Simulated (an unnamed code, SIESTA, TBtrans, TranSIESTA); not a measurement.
# Green-function transport: In chain with one bond drawn out by 0.5 Å, part 2 of 4

Which level of theory is enough for the transmission of In chain with one bond drawn out by 0.5 Å? The current runs along the third cell vector; the first and last atoms are layers of the leads.

SIESTA 5.4.2, TranSIESTA 5.4.2, TBtrans 5.4.2 and the unnamed code; PBE, numerical atomic orbitals (DZP), PseudoDojo norm-conserving files converted to PSML; other levels are named step by step (the session's first sound run).

So far. Step 2 (The electrode): SIESTA lists orbital radii in bohr. The longest on the lead's atoms, 8.35 bohr, is 4.42 Å, so two such orbitals overlap up to 8.83 Å; the nearest atoms of layers two apart are 11.80 Å apart. The projectors of the pseudopotentials let the Hamiltonian reach a little farther than the overlap. Step 3 (The junction at zero bias, case PBE, DZP): The open region is not held to a fixed charge; it ends 0.003 electron over neutrality, which is small.

**4. Transmission at zero bias, case PBE, DZP**

This step: PBE, numerical atomic orbitals (DZP), PseudoDojo norm-conserving files converted to PSML; open system by non-equilibrium Green functions (TBtrans 5.4.2).

With the Hamiltonian fixed, the transmission follows on an energy grid along the real axis; no further self-consistency is needed.

The input, TBT.fdf:

```
TS.Voltage 0 eV
%block TBT.k
  1 0 0 0.0
  0 1 0 0.0
  0 0 1 0.0
%endblock TBT.k
%block TBT.Contour.line
  from -2.0125 eV to 2.0125 eV
  delta 0.025 eV
  method mid-rule
%endblock TBT.Contour.line
TBT.T.Bulk true
TBT.DOS.Gf true
TBT.T.Eig 3
TBT.Elecs.Eta 0.0001 eV
TBT.DOS.A true
TBT.Current.Orb true
%include DEV.fdf
```

Command:

```console
OMP_NUM_THREADS=1 mpirun -n 2 tbtrans TBT.fdf > dzp.tbt0.out
```

Numbers of over 12 decimals in the logs are rounded to 6 here.

Output:

```text
[set-up: chosen lines alone; mixer, timer, moment and ruler lines and repeats of a warning are left out throughout]
                           *  WELCOME TO TBtrans  *
reinit: Reading from file TBT.fdf
reinit: System Label: DEV
tbt: Number of transport k-points = 1
tbt: Electronic temperature (reference)             =  300.0000 K
tbt: No applied bias
tbt:           >> Electrodes <<
tbt: >> Left
tbt:   Chemical shift                               =    0.000000 eV
tbt:   Electronic temperature                       =  300.000000 K
tbt:   Electrode self-energy imaginary Eta          =  0.1000E-03 eV
tbt: >> Right
tbt:   Chemical shift                               =    0.000000 eV
tbt:   Electronic temperature                       =  300.000000 K
tbt:   Electrode self-energy imaginary Eta          =  0.1000E-03 eV
ts:              >> TBtrans contour <<
 Left principal cell is perfect!
 Right principal cell is perfect!
Region (4): [A]-device
  [ 4 -- 7 ]
  [ 1 -- 3 ]
  [ 4 -- 5 ]
  [ 8 -- 10 ]
  [ 6 -- 7 ]
Region (3): [TRI] device region
tbt: Estimated file size of DEV.TBT.nc: 2.743 MB
[...]
Currents (ensure entire Fermi function window):
Left -> Right, V [V] / I [A]:  0.00000     V /  0.00000     A
Left -> Right, V [V] / P [W]:  0.00000     V /  0.00000     W
```

Numbers from this step:

| Property | Result |
| --- | --- |
| transmission at the Fermi level | 2.635 |
| open channels of the lead | 2.998 |
| conductance | 2.625 G₀ |
| thermopower | -1.001 μV/K |

One spin; set to 0 where a lead has no channel. Table of transmission by energy, zero at the Fermi level:

| energy (eV) | transmission |
| --- | --- |
| -2.000 | 0.454 |
| -1.800 | 0 |
| -1.600 | 0 |
| -1.400 | 0 |
| -1.200 | 0.930 |
| -1.000 | 0.934 |
| -0.800 | 0.931 |
| -0.600 | 0.929 |
| -0.400 | 0.928 |
| -0.200 | 0.928 |
| -0.025 | 2.64 |
| 0.000 | 2.64 |
| 0.200 | 2.58 |
| 0.400 | 2.53 |
| 0.600 | 2.51 |
| 0.800 | 2.49 |
| 1.000 | 2.49 |
| 1.200 | 2.49 |
| 1.400 | 2.49 |
| 1.600 | 2.50 |
| 1.800 | 2.49 |
| 2.000 | 2.48 |

Mulliken DOS an atom, one spin over height of the atomic layer and energy from the Fermi level.

log10 of the mean of each cell in states/eV. Values, 12 rows by 4 columns:
```
-0.3 -0.3 -0.3 -0.3
-0.4 -0.2 -0.2 -0.4
-0.5 -0.2 -0.2 -0.5
-0.5 -0.1 -0.1 -0.5
-0.3 -0.1 -0.1 -0.3
 0.0  0.0  0.0  0.0
 0.0  0.0  0.0  0.0
-1.1 -0.9 -0.9 -1.1
-1.1 -0.9 -0.9 -1.1
-1.0 -0.8 -0.8 -1.0
-4.1 -4.4 -4.4 -4.1
-1.6 -1.6 -1.6 -1.6
```
Columns: height of the atomic layer (Å) from 10.3 to 19.7 (not evenly spaced); rows upwards: energy from the Fermi level (eV) from -2 to 2.

One spin. The open channels of the lead by energy, zero at the Fermi level:

energy (eV), open channels of the lead and a bar:
```
   -2.000       1.00 ##########
   -1.900       0.00 
   -1.800       0.00 
   -1.700       0.00 
   -1.600       0.00 
   -1.500       0.00 
   -1.400       0.00 
   -1.300       0.00 
   -1.200       1.00 ##########
   -1.100       1.00 ##########
   -1.000       1.00 ##########
   -0.900       1.00 ##########
   -0.800       1.00 ##########
   -0.700       1.00 ##########
   -0.600       1.00 ##########
   -0.500       1.00 ##########
   -0.400       1.00 ##########
   -0.300       1.00 ##########
   -0.200       1.00 ##########
   -0.100       3.00 ##############################
    0.000       3.00 ##############################
    0.100       3.00 ##############################
    0.200       3.00 ##############################
    0.300       3.00 ##############################
    0.400       3.00 ##############################
    0.500       3.00 ##############################
    0.600       3.00 ##############################
    0.700       3.00 ##############################
    0.800       3.00 ##############################
    0.900       3.00 ##############################
    1.000       3.00 ##############################
    1.100       3.00 ##############################
    1.200       3.00 ##############################
    1.300       3.00 ##############################
    1.400       3.00 ##############################
    1.500       3.00 ##############################
    1.600       3.00 ##############################
    1.700       3.00 ##############################
    1.800       3.00 ##############################
    1.900       3.00 ##############################
    2.000       3.00 ##############################
```

The density of states, device has structure finer than the step of the table below, so its rows give means over 0.1 eV, whole bins alone (the curve runs from -2 to 2 eV). Peaks (eV: height): -0.15: 14.1.

One spin; device region. The density of states, device by energy, zero at the Fermi level; means over each step:

energy (eV), density of states, device (states/eV) and a bar:
```
     -1.9        0.0 
     -1.8        0.0 
     -1.7        0.0 
     -1.6        0.0 
     -1.5        0.0 
     -1.4        0.0 
     -1.3        0.4 #
     -1.2        0.6 ##
     -1.1        0.5 ##
     -1.0        0.5 ##
     -0.9        0.4 #
     -0.8        0.4 #
     -0.7        0.4 #
     -0.6        0.4 #
     -0.5        0.4 #
     -0.4        0.4 #
     -0.3        0.4 #
     -0.2        2.1 #######
     -0.1        8.9 ##############################
      0.0        5.6 ###################
      0.1        4.5 ###############
      0.2        3.9 #############
      0.3        3.4 ###########
      0.4        3.0 ##########
      0.5        2.7 #########
      0.6        2.5 ########
      0.7        2.3 ########
      0.8        2.1 #######
      0.9        2.0 #######
      1.0        2.0 #######
      1.1        1.9 ######
      1.2        1.9 ######
      1.3        1.9 ######
      1.4        1.9 ######
      1.5        1.9 ######
      1.6        1.9 ######
      1.7        1.9 ######
      1.8        1.9 #######
      1.9        2.0 #######
```

Table of eigenchannel transmission by energy, zero at the Fermi level:

| energy (eV) | channel 1 | channel 2 | channel 3 |
| --- | --- | --- | --- |
| -2.000 | 0.454 | 1.3e-10 | 3.2e-11 |
| -1.900 | 2.8e-7 | 1.2e-10 | 3.2e-11 |
| -1.800 | 3.6e-8 | 1.2e-10 | 3.2e-11 |
| -1.700 | 2.0e-8 | 1.2e-10 | 3.2e-11 |
| -1.600 | 1.9e-8 | 1.3e-10 | 3.2e-11 |
| -1.500 | 3.0e-8 | 1.3e-10 | 3.1e-11 |
| -1.400 | 9.7e-8 | 1.3e-10 | 3.1e-11 |
| -1.300 | 9.8e-5 | 1.2e-10 | 3.1e-11 |
| -1.200 | 0.930 | 1.2e-10 | 3.0e-11 |
| -1.100 | 0.935 | 1.2e-10 | 3.0e-11 |
| -1.000 | 0.934 | 1.2e-10 | 2.9e-11 |
| -0.900 | 0.932 | 1.2e-10 | 2.8e-11 |
| -0.800 | 0.931 | 1.2e-10 | 2.7e-11 |
| -0.700 | 0.930 | 1.2e-10 | 2.5e-11 |
| -0.600 | 0.929 | 1.2e-10 | 2.2e-11 |
| -0.500 | 0.929 | 1.2e-10 | 1.8e-11 |
| -0.400 | 0.928 | 1.2e-10 | 3.9e-11 |
| -0.300 | 0.928 | 6.0e-10 | 6.0e-10 |
| -0.200 | 0.928 | 5.2e-8 | 5.2e-8 |
| -0.100 | 0.928 | 0.839 | 0.839 |
| 0.000 | 0.928 | 0.854 | 0.854 |
| 0.100 | 0.928 | 0.841 | 0.841 |
| 0.200 | 0.929 | 0.826 | 0.826 |
| 0.300 | 0.929 | 0.813 | 0.813 |
| 0.400 | 0.929 | 0.803 | 0.803 |
| 0.500 | 0.929 | 0.795 | 0.795 |
| 0.600 | 0.929 | 0.789 | 0.789 |
| 0.700 | 0.930 | 0.785 | 0.785 |
| 0.800 | 0.930 | 0.782 | 0.782 |
| 0.900 | 0.930 | 0.780 | 0.780 |
| 1.000 | 0.930 | 0.780 | 0.780 |
| 1.100 | 0.930 | 0.780 | 0.780 |
| 1.200 | 0.930 | 0.780 | 0.780 |
| 1.300 | 0.931 | 0.781 | 0.781 |
| 1.400 | 0.931 | 0.782 | 0.782 |
| 1.500 | 0.931 | 0.783 | 0.783 |
| 1.600 | 0.931 | 0.783 | 0.783 |
| 1.700 | 0.931 | 0.783 | 0.783 |
| 1.800 | 0.931 | 0.782 | 0.782 |
| 1.900 | 0.931 | 0.780 | 0.780 |
| 2.000 | 0.931 | 0.777 | 0.777 |

The conductance is 2.63 G0. The largest eigenchannels at the Fermi level pass 0.93, 0.85 and 0.85. By hand: With G0 = 2e²/h = 77.48 µS, G = 2.63 × 77.48 µS = 203 µS, a resistance of 4.92 kΩ. The shot noise follows from the channels: F = ΣT(1 − T)/ΣT = 0.317 / 2.64 = 0.12.

**5. The same cell by plane waves**

This step: PBE, plane waves with PAW; transmission by layers (unnamed code).

Plane waves have no basis tied to the atoms, so this run checks the orbital bases from outside. It uses PAW potentials and a periodic cell whose end atoms stand for the leads. Level: PBE, plane waves with PAW; transmission by layers.

The input, input.yaml:

```yaml
crystal:
  lattice:
    - [9.0, 0.0, 0.0]
    - [0.0, 9.0, 0.0]
    - [0.0, 0.0, 30.0]
  atoms:
    - { symbol: In, position: [0.5, 0.5, 0.0491666667] }
    - { symbol: In, position: [0.5, 0.5, 0.1475] }
    - { symbol: In, position: [0.5, 0.5, 0.2458333333] }
    - { symbol: In, position: [0.5, 0.5, 0.3441666667] }
    - { symbol: In, position: [0.5, 0.5, 0.4425] }
    - { symbol: In, position: [0.5, 0.5, 0.5575] }
    - { symbol: In, position: [0.5, 0.5, 0.6558333333] }
    - { symbol: In, position: [0.5, 0.5, 0.7541666667] }
    - { symbol: In, position: [0.5, 0.5, 0.8525] }
    - { symbol: In, position: [0.5, 0.5, 0.9508333333] }
kpoints:
  mp_grid: { grid: [1, 1, 3] }
hamiltonian:
  xc: pbe
scf:
  occupations: { method: fermi_dirac, width: 0.05 }
output:
  transmission:
    leads: [[0, 1]]
    e_range: [-2.0, 2.0]
    de: 0.05
    kmesh: [1, 1]
    reduced_basis: true
  write_potential: true
  write_density: true
  volumetric_format: npy
```

Command:

```console
dft run input.yaml --threads 2 --pin off --max-ram 4096MiB --backend cpu --events-out ev --progress --plain --runs-dir out
```

Output:

```text
Engine: dft, aarch64-unknown-linux-gnu
Pseudopotentials: kind: paw
Pseudopotential: In, paw, valence charge 13, recommended cutoff 420 eV (normal), In.paw
Functional definition: PBE
  parameter kappa = 0.804
  parameter beta = 0.066725
  exchange = pbe_x(kappa = kappa, mu = beta*pi^2/3)
  correlation = pbe_c(beta = beta)
Crystal: 10 atoms, lattice volume = 2430.000 Å³
Basis set: ecut = 420 eV, 47513 PW (Γ)
Bands: 78, of which v1, the nominal top of the filled ones, is band 65 counted from 1 (64 counted from 0)
Symmetry: 16 space group operations
Space group: P4/mmm (ITA 123), of the structure as read, at distance tolerance 1.3e-4 Å
k-points: 2 of 3
Non-local potential: In, projectors of the file, l = 0: 2, l = 1: 2, l = 2: 2, l = 3: 2
PAW form: soft (Blöchl's): semilocal exchange-correlation on the pseudo side does not see the compensation charge
PAW one-centre angular grid: In, 590 points (default); XC on 64 Gauss nodes
Initial density: superposition of atomic densities (neutral atoms: chi_scale 0, normalization atom), corrected by the library's trained network
Initial wavefunctions: pseudopotential atomic-orbital guess
Functional: x = pbe(κ = 0.804, μ = 0.219515), c = pbe(β = 0.066725)
SCF iter   1: F=—  HF=-55966.380657 eV  |F-HF|=—  |Δ(HF+E_count)|=         —  Δρ=9.35e-4  dr2=4.54e-1  ethr=1.77e-3  ⟨swp⟩=6.0  Hψ=570  notcnv=0
preconditioner: auto → LDOS  [metal: Δε(μ)=0.067 eV  Ē_g=13.177 eV  σ=0.050 eV  W_gap=0.31  n_scr=202 (ndim 8)  ℏωp=8.6 eV  f_vac=0.709  D(μ)=26.15/eV (n_scr^D=92)  β→1.0]
SCF iter   2: F=—  HF=-55966.362414 eV  |F-HF|=—  |Δ(HF+E_count)|=   1.82e-2  Δρ=4.98e-4  dr2=4.98e-2  ethr=3.49e-4  ⟨swp⟩=2.5  Hψ=202  notcnv=0
SCF iter   3: F=—  HF=-55966.362559 eV  |F-HF|=—  |Δ(HF+E_count)|=   1.45e-4  Δρ=2.72e-4  dr2=1.22e-2  ethr=3.83e-5  ⟨swp⟩=2.0  Hψ=287  notcnv=0
SCF iter   4: F=—  HF=-55966.361820 eV  |F-HF|=—  |Δ(HF+E_count)|=   7.39e-4  Δρ=1.08e-4  dr2=2.26e-3  ethr=9.37e-6  ⟨swp⟩=2.0  Hψ=287  notcnv=0
SCF iter   5: F=—  HF=-55966.361678 eV  |F-HF|=—  |Δ(HF+E_count)|=   1.42e-4  Δρ=4.57e-5  dr2=2.63e-4  ethr=1.74e-6  ⟨swp⟩=1.0  Hψ=156  notcnv=0
SCF iter   6: F=—  HF=-55966.361656 eV  |F-HF|=—  |Δ(HF+E_count)|=   2.16e-5  Δρ=1.20e-5  dr2=2.40e-5  ethr=2.02e-7  ⟨swp⟩=2.0  Hψ=189  notcnv=0
SCF iter   7: F=—  HF=-55966.361915 eV  |F-HF|=—  |Δ(HF+E_count)|=   2.59e-4  Δρ=9.77e-6  dr2=5.37e-6  ethr=1.84e-8  ⟨swp⟩=3.0  Hψ=310  notcnv=0
SCF iter   8: F=—  HF=-55966.361914 eV  |F-HF|=—  |Δ(HF+E_count)|=   9.96e-7  Δρ=2.98e-6  dr2=1.24e-6  ethr=4.13e-9  ⟨swp⟩=2.0  Hψ=285  notcnv=0
SCF iter   9: F=—  HF=-55966.361914 eV  |F-HF|=—  |Δ(HF+E_count)|=   2.63e-8  Δρ=1.08e-6  dr2=1.25e-7  ethr=9.53e-10  ⟨swp⟩=2.0  Hψ=174  notcnv=0
SCF iter  10: F=-55966.361914 eV  HF=-55966.361914 eV  |F-HF|=1.10e-8  |Δ(HF+E_count)|=  7.35e-10  Δρ=5.72e-7  dr2=2.12e-8  ethr=7.69e-11  ⟨swp⟩=6.0  Hψ=353  notcnv=0
SCF 1 converged in 10 iterations: F = -55966.361914 eV  dr2 = 2.12e-8
  greatest PAW one-centre occupation: 0.983 electrons in one spin orbital (limit 2), on the In atom at site 5 (counted from 0), in its partial waves of l = 2
transmission: 38 of 228 steps passed
transmission: 76 of 228 steps passed
[...]
transmission: 228 of 228 steps passed
WARN: The output density's exchange-correlation potential varies sharply where the density is thin. Do not read a vacuum level from v_tot or v_xc, or from such a field of the output density. On a cell that repeats whose density bears no net charge and no dipole along the vacuum's axis use v_es (v_loc + v_h of the components); under efield.dipole_correction with no amplitude use v_es + v_field, which holds any externa [...]
SCF converged after 10 iterations
Free energy (F): -55966.361914 eV
Harris-Foulkes:  -55966.361914 eV  (|F-HF|=1.10e-8)
Internal energy: -55966.137769 eV  (E = F + TS)
E sigma→0 (E₀):  -55966.249842 eV
Entropy (-TS):   -0.224146 eV (-22.415 meV/atom)
Fermi energy:    -1.915754 eV
--- Per-component energies (eV) ---
  E_band       = -1833.545262
  E_kinetic    = 2394.209050
  E_local      = -27529.238035  (includes V_loc(G=0)·N_el)
  E_nonlocal   = 3654.878213
  E_hartree    = 11795.620510
  E_xc         = -2146.906800
  E_vxc        = -979.289989  (∫ρ·V_xc dr)
  E_paw        = -41505.856007  (= ΣΔE_a)
  E_vpaw       = -2965.352907  (= ΣTr[D̂ρ^β])
  E_aug_tail   = 0.000257  (compensation charges beyond the density's cutoff)
  E_ewald      = -2628.844957
  E_smearing   = -0.224146  (= −TS)
  E_closure    = -0.000000  (closes the sum)
  Σ components = -55966.361914   (vs F -55966.361914, Δ=0.00e0)
--- Band table (eV) ---
  k-point 0: bands = [... 61 lower, -2.0615, -2.0615, -1.8932, -1.8932, -1.8560, -1.8560, -1.5183, -1.3818, ... 9 higher]
  k-point 1: bands = [... 61 lower, -2.1275, -2.0426, -2.0426, -1.9754, -1.9754, -1.7379, -1.7379, -1.5413, ... 9 higher]
--- Transmission ---
  basis      : 717 plane waves across, 38 finite elements along
  points     : 1, standing for a mesh of 1 x 1
  energies   : 81 from -2.000000 to 2.000000 eV about the Fermi level, 0.050000 eV apart; the leads are filled to 0.000000 eV, and channels, transmission and decay are at 0.000000 eV
  crystal 0  : In1, at the sites [0, 1], period 2.9500 Å, over 29.50 Å; its Hamiltonian steps by up to 15.7 meV
    offset         : up to 0.0000 Å between an atom of the period and one for which it stands
    channels       : 3.000000e0 a spin
    conductance    : none, the energies end too early or step too widely for 300 K: set another output.transmission.e_range or a lower de, or, where they end at an eighth of basis.ecutwfc, a higher one
  junction   : crystal 0 to crystal 0, 0.00 to 27.05 Å
    transmission   : 2.755614e0 a spin
    error estimate : 6.361696e-4 a spin from the reduction of the transverse basis, at the most 1.359972e-3 at -0.150000 eV
    conductance    : none, the energies end too early or step too widely for 300 K: set another output.transmission.e_range or a lower de, or, where they end at an eighth of basis.ecutwfc, a higher one
```

Elapsed: 96 s, on 2 threads; peak memory 2.4 GiB; 2.5 min of CPU time.

Numbers from this step:

| Quantity | Value |
| --- | --- |
| free energy | -55966.3619 eV |
| transmission at the Fermi level | 2.756 |

One spin. Transmission against energy, zero at the Fermi level:

energy (eV), transmission and a bar:
```
   -2.000       0.28 ###
   -1.800       0.00 
   -1.600       0.00 
   -1.400       0.00 
   -1.200       0.79 #########
   -1.000       0.92 ##########
   -0.800       0.93 ##########
   -0.600       0.93 ##########
   -0.400       0.93 ##########
   -0.200       0.93 ##########
    0.000       2.76 ##############################
    0.200       2.55 ############################
    0.400       2.44 ###########################
    0.600       2.45 ###########################
    0.800       2.49 ###########################
    1.000       2.52 ###########################
    1.200       2.55 ############################
    1.400       2.57 ############################
    1.600       2.57 ############################
    1.800       2.56 ############################
    2.000       2.54 ############################
```

One spin. The open channels of the lead by energy, zero at the Fermi level:

energy (eV), open channels of the lead and a bar:
```
    -2.00       1.00 ##########
    -1.85       0.00 
    -1.70       0.00 
    -1.60       0.00 
    -1.45       0.00 
    -1.30       0.00 
    -1.15       1.00 ##########
    -1.05       1.00 ##########
    -0.90       1.00 ##########
    -0.75       1.00 ##########
    -0.60       1.00 ##########
    -0.50       1.00 ##########
    -0.35       1.00 ##########
    -0.20       1.00 ##########
    -0.05       3.00 ##############################
     0.00       3.00 ##############################
     0.05       3.00 ##############################
     0.20       3.00 ##############################
     0.35       3.00 ##############################
     0.50       3.00 ##############################
     0.60       3.00 ##############################
     0.75       3.00 ##############################
     0.90       3.00 ##############################
     1.05       3.00 ##############################
     1.15       3.00 ##############################
     1.30       3.00 ##############################
     1.45       3.00 ##############################
     1.60       3.00 ##############################
     1.70       3.00 ##############################
     1.85       3.00 ##############################
     2.00       3.00 ##############################
```

The transmission at the Fermi level is 2.76.

At the Fermi level the transmission is 2.76.

[end of part 2 of 4]

[Logs are printed without paths, hosts, clocks, repeated set-up lines and the standing remarks that a program may print on its own settings, such as how far it seeks lower states.]

[Hosts, paths, dates, database ids (printed as entryN), source tags and the programs' standing remarks are cut or masked in the printed files.]

[The hand estimate by Mott's formula is printed only where it lies within 25 % of the full integral.]
